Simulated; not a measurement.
# Bands, cutoff and cost in G0W0 for GaS/GaS/GaS (GaSe type multilayer)

Aim: see how the G0W0 gap of GaS/GaS/GaS (GaSe type multilayer) on PBE moves with empty bands and screening cutoff, and what each rung costs.

Main program and level: unnamed code; G0W0 on PBE, plane waves, PAW; PAW set soft_1.

## (1) The structure

The cell holds 12 atoms: 6 Ga and 6 S. Cell: a = 3.593 Å, b = 3.593 Å, c = 63.400 Å, α = 90.0°, β = 90.0°, γ = 120.0°. Regions: layer 1 (GaS), 4 atoms (2 Ga and 2 S); layer 2 (GaS), 4 atoms (2 Ga and 2 S); layer 3 (GaS), 4 atoms (2 Ga and 2 S). Vacuum lies along c.

The structure was relaxed with PBE-D3(BJ). The runs that relaxed it are not among those shown. The Coulomb interaction is cut off across the vacuum.

## (2) 376 empty bands, screening to 38 eV

G0W0 replaces the xc potential by the self-energy, built once from these orbitals. Only a window of levels is corrected, while the sums run over the empty bands that the input names. This step takes PAW set soft_1 files.

input.yaml reads:

```yaml
crystal:
  lattice:
    - [3.5928531271, 0.0, 0.0]
    - [-1.7964265635, 3.1115020801, 0.0]
    - [0.0, 0.0, 63.4]
  atoms:
    - { symbol: Ga, position: [0.3333333333, 0.6666666667, 0.3974337625] }
    - { symbol: Ga, position: [0.3333333333, 0.6666666667, 0.3587999291] }
    - { symbol: S, position: [0.6666666667, 0.3333333333, 0.4145756687] }
    - { symbol: S, position: [0.6666666667, 0.3333333333, 0.3415912293] }
    - { symbol: Ga, position: [0.6666666667, 0.3333333333, 0.5193081373] }
    - { symbol: Ga, position: [0.6666666667, 0.3333333333, 0.4806918627] }
    - { symbol: S, position: [0.3333333333, 0.6666666667, 0.5364400293] }
    - { symbol: S, position: [0.3333333333, 0.6666666667, 0.4635599707] }
    - { symbol: Ga, position: [0.3333333333, 0.6666666667, 0.6412000709] }
    - { symbol: Ga, position: [0.3333333333, 0.6666666667, 0.6025662375] }
    - { symbol: S, position: [0.6666666667, 0.3333333333, 0.6584087707] }
    - { symbol: S, position: [0.6666666667, 0.3333333333, 0.5854243313] }
  periodic: [true, true, false]
kpoints:
  mp_grid: { grid: [6, 6, 1] }
hamiltonian:
  xc: pbe
  pseudopotentials: { kind: paw, paw: { folder: soft_1 } }
scf:
  occupations: { method: fixed }
gw:
  n_empty_bands: 376
  ecut_chi: 38
  qp_bands: [v4, c4]
  qp_kpoints: band_edges
  screening: { model: contour_deformation }
```

On the command line:

```
dft run input.yaml --threads 3 --pin off --max-ram 92160MiB --backend cuda --events-out ev --progress --plain --runs-dir out --devices 1 --max-vram 13GiB
```

Numbers of over 12 decimals in the logs are rounded to 6 here.

Log:

```text
GPUs: using 1 of 1 available (devices: 1).
Engine: dft, x86_64-unknown-linux-gnu
Pseudopotentials: kind: paw
Pseudopotential: Ga, paw, valence charge 13, recommended cutoff 420 eV (normal), soft_1/Ga.paw
Pseudopotential: S, paw, valence charge 6, recommended cutoff 420 eV (normal), soft_1/S.paw
Functional definition: PBE
  parameter kappa = 0.804
  parameter beta = 0.066725
  exchange = pbe_x(kappa = kappa, mu = beta*pi^2/3)
  correlation = pbe_c(beta = beta)
device memory: the entry about to start is reckoned to put 5.4 GiB on a device that reports 38.1 GiB free (of which the cap on the GPU budget leaves the run 13.0 GiB)
GPU FFT provider: cuFFT
GPU libraries: cuBLAS 13.8.2, cuFFT 12.4.0, cuSOLVER 12.3.4
Crystal: 12 atoms, lattice volume = 708.759 Å³
Basis set: ecut = 420 eV, 13639 PW (Γ)
Bands: 69, of which v1, the nominal top of the filled ones, is band 57 counted from 1 (56 counted from 0)
Symmetry: 12 space group operations
Space group: P-6m2 (ITA 187), of the structure as read, at distance tolerance 8.9e-5 Å
k-points: 7 of 36 (time reversal used)
Non-local potential: Ga, projectors of the file, l = 0: 2, l = 1: 2, l = 2: 3, l = 3: 1
Non-local potential: S, projectors of the file, l = 0: 2, l = 1: 2, l = 2: 1
PAW form: soft (Blöchl's): semilocal exchange-correlation on the pseudo side does not see the compensation charge
PAW one-centre angular grid: Ga, 590 points (default); XC on 64 Gauss nodes
PAW one-centre angular grid: S, 110 points (default); XC on 64 Gauss nodes
Initial density: superposition of atomic densities (neutral atoms: chi_scale 0, normalization atom)
Initial wavefunctions: pseudopotential atomic-orbital guess
GPU buffer pool allocated for 270000 grid points (all kernels)
GPU transforms: local potential and band sums: pruned to the plane-wave sphere, on 25×25×432
Functional: x = pbe(κ = 0.804, μ = 0.219515), c = pbe(β = 0.066725)
SCF iter   1: F=—  HF=-28119.567053 eV  |F-HF|=—  |Δ(HF+E_count)|=         —  Δρ=2.65e-2  dr2=5.64e0  ethr=3.10e-3  ⟨swp⟩=6.7  Hψ=2147  notcnv=0  defer=61
preconditioner: auto → Resta (q_TF=auto, 2.012 Å⁻¹)  ε∞=2.2  [insulator: Δε(μ)=2.165 eV  Ē_g=13.840 eV  n_scr=40 (ndim 8)  ℏωp=14.9 eV  f_vac=0.627  ε∞_Penn≈2.2  vacuum switching on, ρ_ref=1.4e-2 e/Å³]
SCF iter   2: F=—  HF=-28118.355376 eV  |F-HF|=—  |Δ(HF+E_count)|=    1.21e0  Δρ=1.40e-2  dr2=1.06e0  ethr=3.10e-3  ⟨swp⟩=4.4  Hψ=1161  notcnv=0  defer=63
SCF iter   3: F=—  HF=-28118.282296 eV  |F-HF|=—  |Δ(HF+E_count)|=   7.31e-2  Δρ=6.08e-3  dr2=2.22e-1  ethr=9.26e-4  ⟨swp⟩=3.9  Hψ=916  notcnv=0  defer=69
SCF iter   4: F=—  HF=-28118.274846 eV  |F-HF|=—  |Δ(HF+E_count)|=   7.45e-3  Δρ=1.57e-3  dr2=1.32e-2  ethr=1.94e-4  ⟨swp⟩=3.4  Hψ=1071  notcnv=0  defer=70
SCF iter   5: F=—  HF=-28118.275735 eV  |F-HF|=—  |Δ(HF+E_count)|=   8.89e-4  Δρ=4.62e-4  dr2=5.23e-3  ethr=1.16e-5  ⟨swp⟩=3.9  Hψ=1115  notcnv=0  defer=70
SCF iter   6: F=—  HF=-28118.274890 eV  |F-HF|=—  |Δ(HF+E_count)|=   8.45e-4  Δρ=2.16e-4  dr2=8.87e-4  ethr=4.58e-6  ⟨swp⟩=3.9  Hψ=947  notcnv=0  defer=70
SCF iter   7: F=—  HF=-28118.274953 eV  |F-HF|=—  |Δ(HF+E_count)|=   6.37e-5  Δρ=1.01e-4  dr2=1.05e-4  ethr=7.78e-7  ⟨swp⟩=3.4  Hψ=925  notcnv=0  defer=70
SCF iter   8: F=—  HF=-28118.275019 eV  |F-HF|=—  |Δ(HF+E_count)|=   6.56e-5  Δρ=3.08e-5  dr2=8.30e-6  ethr=9.23e-8  ⟨swp⟩=2.7  Hψ=1005  notcnv=0  defer=68
SCF iter   9: F=—  HF=-28118.275029 eV  |F-HF|=—  |Δ(HF+E_count)|=   1.03e-5  Δρ=7.05e-6  dr2=5.47e-7  ethr=7.28e-9  ⟨swp⟩=2.7  Hψ=1005  notcnv=0  defer=65
SCF iter  10: F=—  HF=-28118.275029 eV  |F-HF|=—  |Δ(HF+E_count)|=   8.95e-8  Δρ=3.43e-6  dr2=1.62e-7  ethr=8.77e-11  ⟨swp⟩=22.0  Hψ=3267  notcnv=0
SCF iter  11: F=-28118.275029 eV  HF=-28118.275029 eV  |F-HF|=8.89e-9  |Δ(HF+E_count)|=   4.23e-8  Δρ=9.78e-7  dr2=5.29e-9  ethr=8.77e-11  ⟨swp⟩=3.3  Hψ=1308  notcnv=0
SCF 1 converged in 11 iterations: F = -28118.275029 eV  dr2 = 5.29e-9
  greatest PAW one-centre occupation: 0.995 electrons in one spin orbital (limit 2), on the Ga atom at site 8 (counted from 0), in its partial waves of l = 2
device memory: the entry about to start is reckoned to put 6.4 GiB (of the 6.5 GiB reckoned in all, the device holds 0.2 GiB already) on a device that reports 37.7 GiB free (of which the cap on the GPU budget leaves the run 12.8 GiB)
NSCF: frozen V_eff on 7 k-points
the band table was solved once the SCF had ended and its energy, with any forces and stress, was formed, with the checks that follow a solve (2476 applications of the Hamiltonian). They found nothing against the state; the energy, forces and stress were not computed again (output.eigenvalues in the input reference)
device memory: the entry about to start is reckoned to put 8.6 GiB on a device that reports 37.1 GiB free (of which the cap on the GPU budget leaves the run 13.0 GiB)
NSCF: frozen V_eff on 7 k-points
G₀W₀ screening: q 1/7
[... further progress lines ...]
SCF converged after 11 iterations
Free energy (F): -28118.275029 eV
Harris-Foulkes:  -28118.275029 eV  (|F-HF|=8.89e-9)
Internal energy: -28118.275029 eV  (E = F + TS)
E sigma→0 (E₀):  -28118.275029 eV
Fermi energy:    -5.804555 eV
--- Per-component energies (eV) ---
  E_band       = -1829.436553
  E_kinetic    = 1302.117745
  E_local      = -885375.576382  (includes V_loc(G=0)·N_el)
  E_nonlocal   = -350.217377
  E_hartree    = 442962.085950
  E_xc         = -911.593628
  E_vxc        = -829.525020  (∫ρ·V_xc dr)
  E_paw        = -15600.582201  (= ΣΔE_a)
  E_vpaw       = -2500.404613  (= ΣTr[D̂ρ^β])
  E_aug_tail   = -0.001278  (compensation charges beyond the density's cutoff)
  E_ewald      = 429855.492142
  E_smearing   = -0.000000  (= −TS)
  E_closure    = -0.000000  (closes the sum)
  Σ components = -28118.275029   (vs F -28118.275029, Δ=0.00e0)
--- Band table (eV; the first three rows and the last of 7) ---
  k-point 0: bands = [... 53 lower, -6.9839, -6.8042, -6.3229, -5.8046, -3.8299, -3.5711, -3.3242, -2.7075, ... 8 higher]
  k-point 1: bands = [... 53 lower, -7.3232, -6.5076, -6.2005, -5.9017, -2.7924, -2.7144, -2.6177, -2.4573, ... 8 higher]
  k-point 2: bands = [... 53 lower, -7.8913, -6.7537, -6.7048, -6.6815, -3.6881, -3.5070, -3.3084, -3.2010, ... 8 higher]
  k-point 6: bands = [... 53 lower, -7.8557, -7.5839, -7.4988, -7.4730, -3.7307, -3.5465, -3.3597, -2.4108, ... 8 higher]
  ° read free of the cell's end (the report's vacuum.weakly_bound_levels)
--- G₀W₀: contour deformation, 6 samples at zero and on the imaginary axis and 2 off it, 36 q-points, 376 empty bands' worth ---
  eigenvalues of the whole cell's RPA ε∞ on this k-mesh (on a slab, of 1 + 4πα/V) = 1.2933, 3.1845, 3.1845; static W/v taken at q = 0 is 0.406431
  gw.qp_kpoints: band_edges: 7 of 7 stored k-points solved, in 1 pass; an edge of the gap read off the rows below is read off those points alone
    ik  band        ε_KS         Σx   Σc(E_QP)       V_xc       Z   E_QP_lin       E_QP  E_QP is
     0    54     -6.9839   -19.2162     2.4041   -16.5629  0.7632    -7.2339    -7.2330  root
     0    55     -6.8042   -16.3288     2.0189   -13.8675  0.7629    -7.2500    -7.2466  root
     0    56     -6.3229   -16.5901     1.8643   -14.3722  0.7670    -6.6783    -6.6765  root
     0    57     -5.8046   -17.0590     1.7692   -15.1047  0.7719    -5.9900    -5.9896  root
     0    58     -3.8299   -10.3998    -3.2675   -14.6147  0.7934    -2.8712    -2.8826  root
     0    59     -3.5711   -10.4637    -3.2578   -14.7490  0.7889    -2.5285    -2.5436  root
     0    60     -3.3242   -10.5441    -3.3862   -14.9958  0.7869    -2.2420    -2.2587  root
     0    61     -2.7075    -8.5931    -3.6841   -13.2229  0.7938    -1.7485    -1.7619  root
     1    54     -7.3232   -18.9985     2.4821   -16.2311  0.7609    -7.6097    -7.6084  root
     1    55     -6.5076   -16.5588     1.9932   -14.1886  0.7668    -6.8867    -6.8845  root
     1    56     -6.2005   -16.9082     1.9421   -14.6440  0.7675    -6.5242    -6.5227  root
     1    57     -5.9017   -17.2942     1.9078   -15.1625  0.7707    -6.1262    -6.1255  root
     1    58     -2.7924   -10.6957    -3.4568   -15.2822  0.7814    -1.6417    -1.6626  root
     1    59     -2.7144   -10.4811    -3.4627   -15.0932  0.7797    -1.5419    -1.5650  root
     1    60     -2.6177   -10.4371    -3.5279   -15.1254  0.7795    -1.4336    -1.4573  root
     1    61     -2.4573    -7.7865    -3.6576   -12.3034  0.7876    -1.5855    -1.5981  root
     2    54     -7.8913   -18.7308     2.6420   -15.7462  0.7552    -8.2361    -8.2339  root
     2    55     -6.7537   -16.6321     2.0195   -14.2809  0.7660    -7.0871    -7.0854  root
     2    56     -6.7048   -16.7135     2.0023   -14.3616  0.7646    -7.0563    -7.0544  root
     2    57     -6.6815   -16.7660     2.0057   -14.4280  0.7665    -7.0153    -7.0137  root
     2    58     -3.6881    -7.5841    -3.3266   -11.4904  0.7953    -3.1041    -3.1084  root
     2    59     -3.5070    -7.7953    -3.3173   -11.7573  0.7915    -2.8564    -2.8624  root
     2    60     -3.3084    -8.0750    -3.3641   -12.1173  0.7892    -2.6234    -2.6302  root
     2    61     -3.2010    -9.5772    -3.3752   -14.0023  0.7868    -2.1346    -2.1511  root
[...]
6    54     -7.8557   -18.0061     2.9219   -14.6641  0.7352    -8.2802    -8.2758  root
     6    55     -7.5839   -16.0037     2.0282   -13.5577  0.7645    -8.0047    -8.0018  root
     6    56     -7.4988   -16.5466     2.1832   -13.9825  0.7616    -7.8822    -7.8796  root
     6    57     -7.4730   -16.6290     2.2046   -14.0665  0.7632    -7.8331    -7.8309  root
     6    58     -3.7307    -7.0930    -3.1977   -10.7195  0.7932    -3.2996    -3.3019  root
     6    59     -3.5465    -7.3211    -3.2076   -11.0087  0.7892    -3.0632    -3.0665  root
     6    60     -3.3597    -7.6111    -3.2696   -11.3723  0.7873    -2.8646    -2.8681  root
     6    61     -2.4108    -9.8635    -3.5373   -14.5706  0.7777    -1.2152    -1.2410  root
```

The job ended after 41 s (1 × NVIDIA H100 80GB HBM3 (shared by 6 runs) with 3 threads of AMD EPYC 7R13 (Zen 3), shared host; peak memory 2.2 GiB; 57 s of CPU time).

Numbers from this step:

| Property | Result |
| --- | --- |
| bands summed | 433 |
| plane waves in the screening matrix | 357 |
| q-points in the mesh | 36 |
| G0W0 gap on the mesh | 2.575 eV |
| k of the valence top | 0, 0, 0 |
| k of the conduction bottom | 0, -0.5, 0 |
| starting gap on the mesh | 1.877 eV |
| Z at the valence top | 0.7719 |
| Z at the conduction bottom | 0.7937 |
| least direct G0W0 gap on the computed points | 3.107 eV |

The gap on the mesh goes from 1.88 eV to 2.57 eV, a correction of +0.70 eV. Between the two edge states, bare exchange in place of the xc potential would open the gap by 5.65 eV, and correlation takes back 4.96 eV.

## (3) 942 empty bands, screening to 70 eV

Another rung: the empty bands reach about as high as the screening cutoff, so the two stay in balance.

Changes to input.yaml since step 2:

```diff
@@ -26,5 +26,6 @@
   occupations: { method: fixed }
+  convergence: { dr2_threshold: 1.0e-10 }
 gw:
-  n_empty_bands: 376
-  ecut_chi: 38
+  n_empty_bands: 942
+  ecut_chi: 70.0
   qp_bands: [v4, c4]
```

Log:

```text
GPUs: using 1 of 1 available (devices: 1).
[...]
GPU FFT provider: cuFFT
GPU libraries: cuBLAS 13.8.2, cuFFT 12.4.0, cuSOLVER 12.3.4
Crystal: 12 atoms, lattice volume = 708.759 Å³
Basis set: ecut = 420 eV, 13639 PW (Γ)
Bands: 69, of which v1, the nominal top of the filled ones, is band 57 counted from 1 (56 counted from 0)
[... 1 set-up line as in the run before ...]
[...]
k-points: 7 of 36 (time reversal used)
[...]
GPU buffer pool allocated for 270000 grid points (all kernels)
[...]
SCF iter   1: F=—  HF=-28119.567053 eV  |F-HF|=—  |Δ(HF+E_count)|=         —  Δρ=2.65e-2  dr2=5.64e0  ethr=3.10e-3  ⟨swp⟩=6.7  Hψ=2147  notcnv=0  defer=61
[...]
SCF iter  14: F=-28118.275029 eV  HF=-28118.275029 eV  |F-HF|=2.40e-10  |Δ(HF+E_count)|=  1.93e-10  Δρ=4.15e-8  dr2=3.09e-11  ethr=1.00e-12  ⟨swp⟩=21.1  Hψ=3028  notcnv=0
SCF 1 converged in 14 iterations: F = -28118.275029 eV  dr2 = 3.09e-11
[...]
NSCF: frozen V_eff on 7 k-points
[...]
WARN: eigensolver did not converge (k=0): 2 band(s) unlocked after 6 eigensolves, warm-restarted (20 sweeps on the last) at ethr=1.56e-11 eV (storage-precision floor; scheduled 1.00e-12 eV) (lowest unlocked band 1001, counted from 0; max residual 1.96e-4 eV among the unlocked bands, 1.96e-4 eV over every band; other slots of this pass that fall short are told together in one closing line; warning suppressed until the next SCF loop or pass starts)
G₀W₀ screening: q 1/7
[... further progress lines ...]
SCF converged after 14 iterations
Free energy (F): -28118.275029 eV
[...]
0    54     -6.9840   -19.2161     2.1124   -16.5629  0.7566    -7.5293    -7.5248  root *
     0    55     -6.8042   -16.3288     1.7835   -13.8675  0.7576    -7.4906    -7.4819  root *
     0    56     -6.3229   -16.5901     1.6023   -14.3722  0.7610    -6.9444    -6.9385  root *
     0    57     -5.8046   -17.0590     1.4717   -15.1047  0.7651    -6.2900    -6.2871  root *
     0    58     -3.8299   -10.3998    -3.5226   -14.6147  0.7876    -3.1321    -3.1377  root *
     0    59     -3.5711   -10.4637    -3.5269   -14.7490  0.7829    -2.8052    -2.8127  root *
     0    60     -3.3242   -10.5440    -3.6717   -14.9958  0.7806    -2.5360    -2.5442  root *
     0    61     -2.7075    -8.5931    -3.9377   -13.2229  0.7896    -2.0085    -2.0155  root *
     1    54     -7.3232   -18.9985     2.1976   -16.2311  0.7547    -7.8982    -7.8929  root
     1    55     -6.5076   -16.5588     1.7230   -14.1886  0.7614    -7.1615    -7.1548  root
     1    56     -6.2005   -16.9082     1.6554   -14.6440  0.7615    -6.8150    -6.8095  root
     1    57     -5.9017   -17.2942     1.6002   -15.1625  0.7640    -6.4369    -6.4332  root
     1    58     -2.7924   -10.6957    -3.7654   -15.2822  0.7756    -1.9611    -1.9713  root
     1    59     -2.7145   -10.4811    -3.7708   -15.0932  0.7740    -1.8618    -1.8732  root
     1    60     -2.6177   -10.4371    -3.8444   -15.1254  0.7737    -1.7624    -1.7739  root
     1    61     -2.4574    -7.7865    -3.9052   -12.3034  0.7850    -1.8396    -1.8457  root
[...]
6    58     -3.7307    -7.0930    -3.3364   -10.7194  0.7921    -3.4397    -3.4407  root
     6    59     -3.5466    -7.3211    -3.3506   -11.0087  0.7879    -3.2080    -3.2095  root
     6    60     -3.3598    -7.6111    -3.4186   -11.3723  0.7859    -3.0155    -3.0171  root
     6    61     -2.4108    -9.8635    -3.8543   -14.5706  0.7739    -1.5458    -1.5581  root
[key lines of the parts left out:]
Fermi energy:    -5.804598 eV
```

Wall time 96 s (1 × NVIDIA H100 80GB HBM3 (shared by 6 runs) with 3 threads); peak memory 4.1 GiB.

This step gave:

| Property | Result |
| --- | --- |
| bands summed | 999 |
| plane waves in the screening matrix | 1029 |
| q-points in the mesh | 36 |
| G0W0 gap on the mesh | 2.714 eV |
| k of the valence top | 0, 0, 0 |
| k of the conduction bottom | 0, -0.5, 0 |
| starting gap on the mesh | 1.877 eV |
| Z at the valence top | 0.7651 |
| Z at the conduction bottom | 0.7913 |
| least direct G0W0 gap on the computed points | 3.149 eV |

Against the run with 6×6×1 mesh, 376 empty bands, screening to 38 eV, PAW set soft_1 files, the gap moves by +0.14 eV.

## (4) Side by side

Times are wall times on 1 × NVIDIA H100 80GB HBM3 (shared by 6 runs) with 3 threads of AMD EPYC 7R13 (Zen 3), shared host, good to a factor of about two.

```csv
mesh,files,frequency,bands summed,cutoff (eV),start (eV),G0W0 (eV),time,host memory (GiB)
6×6×1,PAW set soft_1,contour deformation,433,38,1.877,2.575,41 s,2.2
6×6×1,PAW set soft_1,contour deformation,999,70,1.877,2.714,96 s,4.1
```

How the two edges are built up, in eV (the quasiparticle level is the starting level plus Σx plus Σc less Vxc):

```csv
run,edge,start,Σx,Σc,Vxc,Z,QP
433 bands,valence top,-5.80,-17.06,1.77,-15.10,0.77,-5.99
433 bands,conduction bottom,-3.93,-8.17,-3.19,-11.87,0.79,-3.41
999 bands,valence top,-5.80,-17.06,1.47,-15.10,0.77,-6.29
999 bands,conduction bottom,-3.93,-8.17,-3.34,-11.87,0.79,-3.57
```

## (5) Summary of results

| Quantity | Value |
| --- | --- |
| 433 bands, 38 eV | 2.575 eV |
| 999 bands, 70 eV | 2.714 eV |
| estimated limit in bands and cutoff | 2.82 eV |
| mesh and start | 6×6×1, PBE |

In words: A line in one over the bands through the two rungs gives 2.82 eV, +0.11 eV from the top rung; with two points alone it is an unchecked estimate. The rungs stand 0.25 eV (433 bands) and 0.11 eV (999 bands) from it. From 433 to 999 bands the gap moves by +0.14 eV while the time grows 2.3-fold. Σc changes by −0.30 eV at the valence top and −0.16 eV at the conduction bottom, so both edges matter. The mesh in the plane is coarse for a sheet; gap and any exciton binding can still move on denser ones. The many-body steps are scalar-relativistic: spin-orbit coupling is not in them.

[Paths, hosts, dates, memory and timing lines, banners, echoed tables and standing remarks are left out of the program output.]

[Logs are printed without paths, hosts, clocks, repeated set-up lines and the standing remarks that a program may print on its own settings, such as how far it seeks lower states.]

[Runs of the session that timed out or met a known fault of the program may be left out.]

[Cells called generated may have been cut or substituted from an entry of the Crystallography Open Database or the Materials Project.]

[Hosts, paths, dates, database ids (printed as entryN), source tags and the programs' standing remarks are cut or masked in the printed files.]
